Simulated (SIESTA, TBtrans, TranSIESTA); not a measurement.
# 3 Zr atoms in an Al chain (relaxed at zero bias, lead layers held): electron transport, part 6 of 6

Aim: the current through 3 Zr atoms in an Al chain (relaxed at zero bias, lead layers held) as the bias grows, with the potential solved under bias. The current runs along the third cell vector; the first and last atoms are layers of the leads.

SIESTA 5.4.2, TranSIESTA 5.4.2 and TBtrans 5.4.2; PBE, numerical atomic orbitals (DZP), PseudoDojo norm-conserving files converted to PSML; Green functions with half-infinite leads (the session's first sound run).

So far, transmission at the Fermi level: step 5 (T(E) at 0 V) 1.56; step 7 (bias 0.1 V) 1.58; step 9 (bias 0.2 V) 1.62; step 11 (bias 0.4 V) 1.85.

## (14) Transmission and current under bias, bias 0.7 V

This step: PBE, numerical atomic orbitals (DZP), PseudoDojo norm-conserving files converted to PSML; open system by non-equilibrium Green functions (TBtrans 5.4.2).

The input, TBT.fdf:

```
TS.Voltage 0.7 eV
%block TBT.k
  1 0 0 0.0
  0 1 0 0.0
  0 0 1 0.0
%endblock TBT.k
%block TBT.Contour.line
  from -2.0125 eV to 2.0125 eV
  delta 0.025 eV
  method mid-rule
%endblock TBT.Contour.line
TBT.T.Bulk true
TBT.DOS.Gf true
TBT.T.Eig 3
TBT.Elecs.Eta 0.0001 eV
TBT.DOS.A true
TBT.Current.Orb true
%include DEV.fdf
```

Started as:

```
> OMP_NUM_THREADS=1 mpirun -n 4 tbtrans TBT.fdf > main.tbt0.7.out
```

Output:

```text
[set-up: chosen lines alone; mixer, timer, moment and ruler lines and repeats of a warning are left out throughout]
                           *  WELCOME TO TBtrans  *
reinit: Reading from file TBT.fdf
reinit: System Label: DEV
tbt: Number of transport k-points = 1
tbt: Electronic temperature (reference)             =  300.0000 K
tbt: Voltage                                        =    0.7000 Volts
tbt:           >> Electrodes <<
tbt: >> Left
tbt:   Chemical shift                               =    0.350000 eV
tbt:   Electronic temperature                       =  300.000000 K
[...]
tbt:   Electronic temperature                       =  300.000000 K
tbt:   Electrode self-energy imaginary Eta          =  0.1000E-03 eV
ts:              >> TBtrans contour <<
 Left principal cell is perfect!
 Right principal cell is perfect!
Region (7): [A]-device
  [ 5 -- 11 ]
  [ 1 -- 4 ]
  [ 5 -- 8 ]
  [ 12 -- 15 ]
  [ 8 -- 11 ]
Region (3): [TRI] device region
tbt: [memory] sum of electrode and sparse: 986.652 kB
tbt: Estimated file size of DEV.TBT.nc: 5.890 MB
[...]
Currents (ensure entire Fermi function window):
Left -> Right, V [V] / I [A]: 0.700000     V / 0.199705E-04 A
Left -> Right, V [V] / P [W]: 0.700000     V / -.351057E-05 W
```

Elapsed: 1.2 s, on 4 MPI ranks of Arm Neoverse V2, shared host; peak memory 0.2 GiB.

One spin; bias 0.7 V; set to 0 where a lead has no channel. Table of transmission by energy, zero at the mean Fermi level:

| energy (eV) | transmission |
| --- | --- |
| -2.000 | 0.805 |
| -1.800 | 0.973 |
| -1.725 | 0.990 |
| -1.600 | 0 |
| -1.400 | 0 |
| -1.200 | 0 |
| -1.000 | 0 |
| -0.800 | 0 |
| -0.600 | 0 |
| -0.400 | 0 |
| -0.200 | 0 |
| 0.000 | 1.07 |
| 0.200 | 1.44 |
| 0.400 | 1.51 |
| 0.600 | 1.56 |
| 0.700 | 1.57 |
| 0.800 | 1.56 |
| 1.000 | 1.40 |
| 1.200 | 0.888 |
| 1.400 | 0.467 |
| 1.600 | 0.268 |
| 1.800 | 0.192 |
| 2.000 | 0.0934 |

The current is 39.9 μA for both spins, so I/V is 0.736 G0. TBtrans prints one spin, half of that. It rests on the potential of the step before, which overshoots the leads' levels, so it shares that doubt.

## (15) Comparing the runs

Results by setting:

| bias (V) | current (A, both spins) |
| --- | --- |
| 0.1 | 1.22e-5 |
| 0.2 | 2.49e-5 |
| 0.4 | 4.98e-5 |
| 0.7 | 3.99e-5 |

The runs together. Transmission against energy, zero at the mean Fermi level:

| energy (eV) | 0.1 | 0.2 | 0.4 | 0.7 |
| --- | --- | --- | --- | --- |
| -2.000 | 0.797 | 0.772 | 0.743 | 0.805 |
| -1.900 | 0.903 | 0.885 | 0.862 | 0.903 |
| -1.800 | 0.975 | 0.966 | 0.954 | 0.973 |
| -1.725 | 0.998 | 0.996 | 0.991 | 0.990 |
| -1.700 | 1.000 | 1.000 | 0.996 | 0.980 |
| -1.675 | 0.999 | 0.999 | 0.996 | 0.950 |
| -1.600 | 0.978 | 0.978 | 0.962 | 0 |
| -1.500 | 0.913 | 0.894 | 0.711 | 0 |
| -1.400 | 0.785 | 0.633 | 0 | 0 |
| -1.300 | 0 | 0 | 0 | 0 |
| -1.200 | 0 | 0 | 0 | 0 |
| -1.100 | 0 | 0 | 0 | 0 |
| -1.000 | 0 | 0 | 0 | 0 |
| -0.900 | 0 | 0 | 0 | 0 |
| -0.800 | 0 | 0 | 0 | 0 |
| -0.700 | 0 | 0 | 0 | 0 |
| -0.600 | 0 | 0 | 0 | 0 |
| -0.500 | 0 | 0 | 0 | 0 |
| -0.400 | 0 | 0 | 0 | 0 |
| -0.300 | 0.838 | 0 | 0 | 0 |
| -0.200 | 1.36 | 1.35 | 0 | 0 |
| -0.100 | 1.52 | 1.56 | 1.80 | 0 |
| -0.050 | 1.56 | 1.60 | 1.87 | 0 |
| 0.000 | 1.58 | 1.62 | 1.85 | 1.07 |
| 0.100 | 1.62 | 1.64 | 1.76 | 1.39 |
| 0.200 | 1.64 | 1.65 | 1.69 | 1.44 |
| 0.300 | 1.65 | 1.65 | 1.65 | 1.47 |
| 0.400 | 1.64 | 1.65 | 1.62 | 1.51 |
| 0.500 | 1.60 | 1.62 | 1.61 | 1.54 |
| 0.600 | 1.53 | 1.56 | 1.58 | 1.56 |
| 0.700 | 1.40 | 1.46 | 1.53 | 1.57 |
| 0.800 | 1.21 | 1.30 | 1.43 | 1.56 |
| 0.900 | 0.961 | 1.07 | 1.29 | 1.51 |
| 1.000 | 0.706 | 0.809 | 1.08 | 1.40 |
| 1.100 | 0.476 | 0.577 | 0.823 | 1.19 |
| 1.200 | 0.304 | 0.379 | 0.607 | 0.888 |
| 1.300 | 0.194 | 0.243 | 0.411 | 0.657 |
| 1.400 | 0.132 | 0.162 | 0.274 | 0.467 |
| 1.500 | 0.100 | 0.119 | 0.191 | 0.341 |
| 1.600 | 0.0820 | 0.0949 | 0.145 | 0.268 |
| 1.700 | 0.0651 | 0.0772 | 0.118 | 0.225 |
| 1.800 | 0.0401 | 0.0542 | 0.0945 | 0.192 |
| 1.900 | 0.0103 | 0.0209 | 0.0628 | 0.153 |
| 2.000 | 0.0844 | 0.0226 | 0.0180 | 0.0934 |

## (16) The I-V curve

This step: PBE, numerical atomic orbitals (DZP), PseudoDojo norm-conserving files converted to PSML; open system by non-equilibrium Green functions (SIESTA post-processed).

The currents of all voltages are gathered, beside the estimate that a fixed zero-bias T(E) would give.

The current through one cell, both spins by bias:

| bias (V) | self-consistent (μA) | from the zero-bias transmission (μA) |
| --- | --- | --- |
| 0.000 | 0 | 0 |
| 0.100 | 12.2 | 12.1 |
| 0.200 | 24.9 | 24.1 |
| 0.400 | 49.8 | 47.6 |
| 0.700 | 39.9 | 78.1 |

## (17) Results

| Item | Value |
| --- | --- |
| conductance, first run | 1.56 G₀ |
| largest force component left on a free atom in the relaxation shown, at its settings | 0.0360 eV/Å |
| current at 0.7 V, first run | 39.9 μA |

What this shows: The junction conducts 1.56 G0 at zero bias and carries 39.9 μA at 0.7 V. The junction passes 78 % of what the lead's channels allow. At 0.7 V the self-consistent current is 0.51 times what the zero-bias transmission gives. The current falls with rising bias somewhere in the sweep (negative differential resistance); finite bands of thin leads often cause that. Under bias the potential overshoots the leads' levels inside the junction, where the zero-bias density of states shows a state at -0.47 eV that the leads don't reach. The open region's charge is off by over 0.1 electron in 1 of the runs shown, so levels there can be shifted. No spin polarisation was allowed, although thin structures of Zr can carry moments. The leads are evenly spaced chains of single atoms, an idealisation: real ones can dimerise or buckle, and some carry moments. Of the session's 21 records, 8 are not shown: repeated electrode runs and relaxations, cycles of the same form as earlier ones, some side tests of settings, or summaries that rest on unsound runs.

[Logs are printed without paths, hosts, clocks, repeated set-up lines and the standing remarks that a program may print on its own settings, such as how far it seeks lower states.]

[Hosts, paths, dates, database ids (printed as entryN), source tags and the programs' standing remarks are cut or masked in the printed files.]

[The hand estimate by Mott's formula is printed only where it lies within 25 % of the full integral.]
